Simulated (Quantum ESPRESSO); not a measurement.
# MgS (Niningerite): modes at Γ and the response to a field, part 2 of 4

Aim: the zone-centre modes of MgS (Niningerite).

Quantum ESPRESSO 7.5; DFT LDA, scalar-relativistic, plane waves, PseudoDojo norm-conserving pseudopotentials.

So far. Step 2 (A first look): A gap of 2.6 eV opens on this mesh, so the crystal is taken as an insulator; the start stands at -3.1 GPa. Step 4 (Ground state): The cell stands at -0.0030 GPa, close enough for phonons.

**5. Linear response at Γ**

At q = 0 one unit cell holds all displacements; symmetry groups them into irreducible representations that are solved one by one. The response to a field gives ε∞ and the Born charges, which polar modes need.

Contents of ph.in:

```
phonons
&INPUTPH
  prefix = 'x'
  outdir = './tmp'
  fildyn = 'g.dyn'
  tr2_ph = 1.0d-18
  epsil  = .true.
/
0.000000000000 0.000000000000 0.000000000000
```

Started as:

```console
$ OMP_NUM_THREADS=1 mpirun -n 4 ph.x -nk 4 -in ph.in > ph.out
```

The log of the run:

```text
[banners, grids, parts of the stress and lines that vanish by symmetry left out]
[banner, memory and clock lines left out]
Program PHONON v.7.5

     ./tmp/x.save/

     IMPORTANT: XC functional enforced from input :
     Exchange-correlation= PW
                           (   1   4   0   0   0   0   0)
     Any further DFT definition will be discarded
     Please, verify this is what you really want

     G-vector sticks info

     Reading collected, re-writing distributed wavefunctions in ./tmp/

     Number and degeneracy of irreps per q-point
       N         xq(1)         xq(2)         xq(3)   N irreps
       1   0.000000000   0.000000000   0.000000000       2
        3   3

     Calculation of q =    0.0000000   0.0000000   0.0000000

     phonons

     bravais-lattice index     =            2
     lattice parameter (alat)  =       9.6976  a.u.
     unit-cell volume          =     227.9961 (a.u.)^3
     number of atoms/cell      =            2
     number of atomic types    =            2
     kinetic-energy cut-off    =      92.0000  Ry
     charge density cut-off    =     368.0000  Ry
     convergence threshold     =      1.0E-18
     beta                      =       0.7000
     number of iterations used =            4
     Exchange-correlation= PW
                           (   1   4   0   0   0   0   0)

     celldm(1)=    9.69756  celldm(2)=    0.00000  celldm(3)=    0.00000
     celldm(4)=    0.00000  celldm(5)=    0.00000  celldm(6)=    0.00000

     crystal axes: (cart. coord. in units of alat)
               a(1) = ( -0.5000  0.0000  0.5000 )
               a(2) = (  0.0000  0.5000  0.5000 )
               a(3) = ( -0.5000  0.5000  0.0000 )

     reciprocal axes: (cart. coord. in units 2 pi/alat)
               b(1) = ( -1.0000 -1.0000  1.0000 )
               b(2) = (  1.0000  1.0000  1.0000 )
               b(3) = ( -1.0000  1.0000 -1.0000 )

     Atoms inside the unit cell:

     Cartesian axes

     site n.  atom      mass           positions (alat units)
        1  Mg     24.3050   tau(    1) = (    0.00000    0.00000    0.00000  )
        2  S      32.0600   tau(    2) = (   -0.50000    0.50000    0.50000  )

     Computing dynamical matrix for
                    q = (   0.0000000   0.0000000   0.0000000 )

     49 Sym.Ops. (with q -> -q+G )

     G cutoff =  876.6233  (  27317 G-vectors)     FFT grid: ( 45, 45, 45)
     number of k points=    29
                       cart. coord. in units 2pi/alat
        k(    1) = (   0.0000000   0.0000000   0.0000000), wk =   0.0039062
        k(    2) = (  -0.1250000   0.1250000  -0.1250000), wk =   0.0312500
        k(    3) = (  -0.2500000   0.2500000  -0.2500000), wk =   0.0312500
        [... further k-points left out ...]

     PseudoPot. # 1 for Mg read from file:
     ./pseudo/Mg.upf
     Pseudo is Norm-conserving, Zval = 10.0
     Using radial grid of 1510 points,  4 beta functions with:
                l(1) =   0
                l(2) =   0
                l(3) =   1
                l(4) =   1

     PseudoPot. # 2 for S  read from file:
     ./pseudo/S.upf
     Pseudo is Norm-conserving + core correction, Zval =  6.0
     Using radial grid of 1132 points,  6 beta functions with:
                l(1) =   0
                l(2) =   0
                l(3) =   1
                l(4) =   1
                l(5) =   2
                l(6) =   2

     Mode symmetry, O_h (m-3m)  point group:

     Electric field:
     Dielectric constant
     Born effective charges as d Force / d E

     Atomic displacements:
     There are    2 irreducible representations

     Representation     1      3 modes -  To be done

     Representation     2      3 modes -  To be done

     Alpha used in Ewald sum =   2.8000

     Electric Fields Calculation

      iter #   1   av.it.:   6.6
      thresh= 1.000E-02 alpha_mix =  0.700 |ddv_scf|^2 =  8.922E-08

      iter #   2   av.it.:  12.4
      thresh= 2.987E-05 alpha_mix =  0.700 |ddv_scf|^2 =  1.085E-08

      iter #   3   av.it.:  12.2
      thresh= 1.041E-05 alpha_mix =  0.700 |ddv_scf|^2 =  3.797E-11

      iter #   4   av.it.:  12.5
      thresh= 6.162E-07 alpha_mix =  0.700 |ddv_scf|^2 =  2.866E-13

      iter #   5   av.it.:  12.3
      thresh= 5.354E-08 alpha_mix =  0.700 |ddv_scf|^2 =  7.265E-15

      iter #   6   av.it.:  12.6
      thresh= 8.524E-09 alpha_mix =  0.700 |ddv_scf|^2 =  1.013E-17

      iter #   7   av.it.:  13.3
      thresh= 3.183E-10 alpha_mix =  0.700 |ddv_scf|^2 =  1.376E-19

     End of electric fields calculation

          Dielectric constant in cartesian axis

          (       5.647373742      -0.000000000      -0.000000000 )
          (       0.000000000       5.647373742       0.000000000 )
          (      -0.000000000       0.000000000       5.647373742 )

          Effective charges (d Force / dE) in cartesian axis without acoustic sum rule applied (asr)

           atom    1  Mg    Mean Z*:        2.30172
      Ex  (        2.30172        0.00000        0.00000 )
      Ey  (        0.00000        2.30172       -0.00000 )
      Ez  (        0.00000       -0.00000        2.30172 )
           atom    2  S     Mean Z*:       -2.31409
      Ex  (       -2.31409       -0.00000       -0.00000 )
      Ey  (       -0.00000       -2.31409        0.00000 )
      Ez  (        0.00000        0.00000       -2.31409 )

          Effective charges Sum: Mean:       -0.01238
             -0.01238       -0.00000        0.00000
             -0.00000       -0.01238       -0.00000
              0.00000       -0.00000       -0.01238

          Effective charges (d Force / dE) in cartesian axis with asr applied:
           atom    1  Mg    Mean Z*:        2.30790
      E*x (        2.30790        0.00000        0.00000 )
      E*y (        0.00000        2.30790       -0.00000 )
      E*z (        0.00000       -0.00000        2.30790 )
           atom    2  S     Mean Z*:       -2.30790
      E*x (       -2.30790       -0.00000       -0.00000 )
      E*y (       -0.00000       -2.30790        0.00000 )
      E*z (       -0.00000        0.00000       -2.30790 )

     Representation #   1 modes #   1   2   3

     Self-consistent Calculation

      iter #   1   av.it.:   6.8
      thresh= 1.000E-02 alpha_mix =  0.700 |ddv_scf|^2 =  1.189E-07

      iter #   2   av.it.:  12.7
      thresh= 3.449E-05 alpha_mix =  0.700 |ddv_scf|^2 =  1.275E-08

      iter #   3   av.it.:  12.7
      thresh= 1.129E-05 alpha_mix =  0.700 |ddv_scf|^2 =  1.364E-10

      iter #   4   av.it.:  12.5
      thresh= 1.168E-06 alpha_mix =  0.700 |ddv_scf|^2 =  2.722E-13

      iter #   5   av.it.:  12.9
      thresh= 5.218E-08 alpha_mix =  0.700 |ddv_scf|^2 =  6.664E-15

      iter #   6   av.it.:  13.0
      thresh= 8.163E-09 alpha_mix =  0.700 |ddv_scf|^2 =  1.422E-17

      iter #   7   av.it.:  13.4
      thresh= 3.771E-10 alpha_mix =  0.700 |ddv_scf|^2 =  1.973E-19

     End of self-consistent calculation

     Convergence has been achieved

     Representation #   2 modes #   4   5   6

     Self-consistent Calculation

      iter #   1   av.it.:   8.7
      thresh= 1.000E-02 alpha_mix =  0.700 |ddv_scf|^2 =  1.679E-06

      iter #   2   av.it.:  13.2
      thresh= 1.296E-04 alpha_mix =  0.700 |ddv_scf|^2 =  3.441E-08

      iter #   3   av.it.:  12.9
      thresh= 1.855E-05 alpha_mix =  0.700 |ddv_scf|^2 =  2.788E-09

      iter #   4   av.it.:  12.8
      thresh= 5.280E-06 alpha_mix =  0.700 |ddv_scf|^2 =  1.716E-11

      iter #   5   av.it.:  12.9
      thresh= 4.142E-07 alpha_mix =  0.700 |ddv_scf|^2 =  8.760E-14

      iter #   6   av.it.:  13.1
      thresh= 2.960E-08 alpha_mix =  0.700 |ddv_scf|^2 =  1.811E-16

      iter #   7   av.it.:  13.2
      thresh= 1.346E-09 alpha_mix =  0.700 |ddv_scf|^2 =  1.039E-17

      iter #   8   av.it.:  13.7
      thresh= 3.223E-10 alpha_mix =  0.700 |ddv_scf|^2 =  3.484E-21

     End of self-consistent calculation

     Convergence has been achieved

     Number of q in the star =    1
     List of q in the star:
          1   0.000000000   0.000000000   0.000000000

          Dielectric constant in cartesian axis

          (       5.647373742      -0.000000000      -0.000000000 )
          (       0.000000000       5.647373742       0.000000000 )
          (      -0.000000000       0.000000000       5.647373742 )

          Effective charges (d Force / dE) in cartesian axis without acoustic sum rule applied (asr)

           atom    1  Mg    Mean Z*:        2.30172
      Ex  (        2.30172        0.00000        0.00000 )
      Ey  (        0.00000        2.30172       -0.00000 )
      Ez  (        0.00000       -0.00000        2.30172 )
           atom    2  S     Mean Z*:       -2.31409
      Ex  (       -2.31409       -0.00000       -0.00000 )
      Ey  (       -0.00000       -2.31409        0.00000 )
      Ez  (        0.00000        0.00000       -2.31409 )

          Effective charges Sum: Mean:       -0.01238
             -0.01238       -0.00000        0.00000
             -0.00000       -0.01238       -0.00000
              0.00000       -0.00000       -0.01238

          Effective charges (d Force / dE) in cartesian axis with asr applied:
           atom    1  Mg    Mean Z*:        2.30790
      E*x (        2.30790        0.00000        0.00000 )
      E*y (        0.00000        2.30790       -0.00000 )
      E*z (        0.00000       -0.00000        2.30790 )
           atom    2  S     Mean Z*:       -2.30790
      E*x (       -2.30790       -0.00000       -0.00000 )
      E*y (       -0.00000       -2.30790        0.00000 )
      E*z (       -0.00000        0.00000       -2.30790 )

     Diagonalizing the dynamical matrix

     q = (    0.000000000   0.000000000   0.000000000 )

 **************************************************************************
     freq (    1) =       0.083531 [THz] =       2.786304 [cm-1]
     freq (    2) =       0.083531 [THz] =       2.786304 [cm-1]
     freq (    3) =       0.083531 [THz] =       2.786304 [cm-1]
     freq (    4) =       7.538277 [THz] =     251.449852 [cm-1]
     freq (    5) =       7.538277 [THz] =     251.449852 [cm-1]
     freq (    6) =       7.538277 [THz] =     251.449852 [cm-1]
 **************************************************************************

     Mode symmetry, O_h (m-3m)  point group:

     freq (   1-   3) =          2.8  [cm-1]   --> T_1u G_15  G_4- I
     freq (   4-   6) =        251.4  [cm-1]   --> T_1u G_15  G_4- I
```

Wall time 5.6 min (4 MPI ranks of Arm Neoverse N1, shared host).

Read from the output:

| Property | Result |
| --- | --- |
| miss of the charge sum rule | 0.01237 e |
| largest acoustic frequency at the zone centre before the sum rule | 2.79 cm⁻¹ |
| highest optical zone-centre mode (no LO-TO term) | 251.4 cm⁻¹ |
| lowest optical zone-centre mode | 251.4 cm⁻¹ |
| mean high-frequency dielectric constant | 5.647 |
| largest Born charge in size (third of the trace) | 2.314 e |

Born charge (rows field, columns displacement), before the sum rule (e), principal values of the symmetric part by kind of site:

```csv
atom,atoms with these values,low,middle,high,mean
Mg1,1,2.30,2.30,2.30,2.30
S2,1,-2.31,-2.31,-2.31,-2.31
```

In full for S2:

```
-2.31  0.00  0.00
 0.00 -2.31  0.00
 0.00  0.00 -2.31
```

High-frequency dielectric tensor:

```
5.65 0.00 0.00
0.00 5.65 0.00
0.00 0.00 5.65
```

The acoustic modes at Γ come out as far as 2.8 cm⁻¹ from zero, where they should vanish, a small numerical error; the Born charges miss their sum rule by 0.012 e, which is good.

**6. Modes with the sum rule**

A rigid shift of the crystal must cost nothing, but grids and finite bases break this; the acoustic sum rule is imposed before the matrix is diagonalised again. With Born charges the intensities follow, and the static dielectric tensor.

Contents of dynmat.in:

```
&INPUT
  fildyn = 'g.dyn'
  asr    = 'simple'
  fileig = 'dynmat.eig'
  lperm  = .true.
/
```

Started as:

```console
$ dynmat.x -in dynmat.in > dynmat.out
```

The log of the run:

```text
[banner, memory and clock lines left out]
Program DYNMAT v.7.5

     Reading Dynamical Matrix from file g.dyn
     ...Force constants read
     ...epsilon and Z* read
     A direction for q was not specified:TO-LO splitting will be absent

     Polarizability (A^3 units)
     multiply by 0.392292 for Clausius-Mossotti correction
        12.494779    0.000000   -0.000000
        -0.000000   12.494779    0.000000
        -0.000000    0.000000   12.494779

     IR activities are in (D/A)^2/amu units

# mode   [cm-1]    [THz]      IR
    1     -0.00   -0.0000    0.0000
    2     -0.00   -0.0000    0.0000
    3     -0.00   -0.0000    0.0000
    4    251.43    7.5376    8.8890
    5    251.43    7.5376    8.8890
    6    251.43    7.5376    8.8890

Electronic dielectric permittivity tensor (relative, adimensional)
         5.647374    0.000000   -0.000000
        -0.000000    5.647374    0.000000
        -0.000000    0.000000    5.647374

 ... with zone-center polar mode contributions
        14.524108    0.000000    0.000000
         0.000000   14.524108    0.000000
         0.000000    0.000000   14.524108
```

Elapsed: 0.55 s, on 1 thread.

Numbers from this step:

- mean static dielectric constant: 14.52

Unit eigenvectors of the mass-weighted matrix after the sum rule; no LO-TO term. The modes at Γ (shares of kinetic energy by element, %):

```csv
mode,frequency (cm⁻¹),symmetry,Mg %,S %
1,0.0,acoustic,43,57
2,0.0,acoustic,43,57
3,0.0,acoustic,43,57
4,251.4,T1u,57,43
5,251.4,T1u,57,43
6,251.4,T1u,57,43
```

Displacements in mode 5 (251.4 cm⁻¹), the largest set to 1:
```
Mg1  0.00  0.00  1.00
S2   0.00  0.00 -0.76
```

Degenerate modes summed, no LO-TO term. Infrared lines, with heights relative to the strongest:

```csv
position (cm⁻¹),lines merged,label,"IR intensity, relative"
251,3,T1u,100
```

Static dielectric tensor (ions relaxed, fixed cell):

```
14.52  0.00  0.00
 0.00 14.52  0.00
 0.00  0.00 14.52
```

The rule moves no optical mode by more than 0.1 cm⁻¹.

**7. Modes along a direction of q (1 0 0)**

A longitudinal polar mode sets up a macroscopic field that stiffens it; the term hangs on the direction from which q goes to zero.

Contents of dynmat.in:

```
&INPUT
  fildyn = 'g.dyn'
  asr    = 'simple'
  fileig = 'dynmat.eig'
  q(1)   = 1.0
  q(2)   = 0.0
  q(3)   = 0.0
/
```

Started as:

```console
$ dynmat.x -in dynmat.in > dynmat.out
```

The log of the run:

```text
[banner, memory and clock lines left out]
Program DYNMAT v.7.5

     Reading Dynamical Matrix from file g.dyn
     ...Force constants read
     ...epsilon and Z* read

     Polarizability (A^3 units)
     multiply by 0.392292 for Clausius-Mossotti correction
        12.494779    0.000000   -0.000000
        -0.000000   12.494779    0.000000
        -0.000000    0.000000   12.494779

     IR activities are in (D/A)^2/amu units

# mode   [cm-1]    [THz]      IR
    1     -0.00   -0.0000    0.0000
    2     -0.00   -0.0000    0.0000
    3     -0.00   -0.0000    0.0000
    4    251.43    7.5376    8.8890
    5    251.43    7.5376    8.8890
    6    403.21   12.0880    8.8890
```

Run time: 0.52 s. Hardware: 1 thread.

This step gave:

- highest mode moved by the LO-TO term: 403.2 cm⁻¹

Zone-centre frequencies as printed; negative means imaginary. Modes:

```csv
mode,frequency (cm⁻¹)
1,0
2,0
3,0
4,251.4
5,251.4
6,403.2
```

The field moves one mode, from 251 to 403 cm⁻¹; the others stay.

**8. Ground state, volume × 0.94**

Bonds stiffen under compression, so frequencies follow the volume; the atoms are not relaxed anew.

Contents of scf.in:

```
&CONTROL
  calculation = 'scf'
  prefix      = 'x'
  outdir      = './tmp'
  pseudo_dir  = './pseudo'
  tprnfor     = .true.
  tstress     = .true.
/
&SYSTEM
  ibrav       = 2
  celldm(1)   = 9.49959506
  nat         = 2
  ntyp        = 2
  ecutwfc     = 92.0
  occupations = 'fixed'
  nbnd        = 10
/
&ELECTRONS
  conv_thr         = 1.0d-12
  mixing_beta      = 0.7
  electron_maxstep = 100
/
ATOMIC_SPECIES
 Mg     24.3050  Mg.upf
 S      32.0600  S.upf
ATOMIC_POSITIONS crystal
 Mg     0.000000000   0.000000000   0.000000000
 S      0.500000000   0.500000000   0.500000000
K_POINTS automatic
 8 8 8 0 0 0
```

Started as:

```console
$ OMP_NUM_THREADS=1 mpirun -n 4 pw.x -nk 4 -in scf.in > scf.out
```

The log of the run:

```text
[banners, grids, parts of the stress and lines that vanish by symmetry left out]
[banner, memory and clock lines left out]
Program PWSCF v.7.5

[...]
kinetic-energy cutoff     =      92.0000  Ry
     charge density cutoff     =     368.0000  Ry
     scf convergence threshold =      1.0E-12
[...]
Exchange-correlation= SLA  PW   NOGX NOGC
                           (   1   4   0   0   0   0   0)
[...]
48 Sym. Ops., with inversion, found
[...]
number of k points=    29
[...]
End of self-consistent calculation
[...]
highest occupied, lowest unoccupied level (ev):     7.4301   10.2023
!    total energy              =    -140.89629900 Ry
[...]
convergence has been achieved in  11 iterations
[...]
atom    1 type  1   force =     0.00000000    0.00000000    0.00000000
     atom    2 type  2   force =     0.00000000    0.00000000    0.00000000
     Total force =     0.000000     Total SCF correction =     0.000000
[...]
total   stress  (Ry/bohr**3)                   (kbar)     P=       58.28
[...]
XML data file, charge density, pseudopotentials, collected wavefunctions
```

Run time: 19 s. Hardware: 4 MPI ranks.

This step gave:

```
volume per atom   : 15.88 Å³
pressure          : 5.828 GPa
gap on the k-mesh : 2.772 eV
```

[end of part 2 of 4]

[Host names and launcher messages were left out of these logs when they were recorded.]

[Logs are printed without paths, hosts, clocks, repeated set-up lines and the standing remarks that a program may print on its own settings, such as how far it seeks lower states.]

[Hosts, paths, dates, database ids (printed as entryN), source tags and the programs' standing remarks are cut or masked in the printed files.]
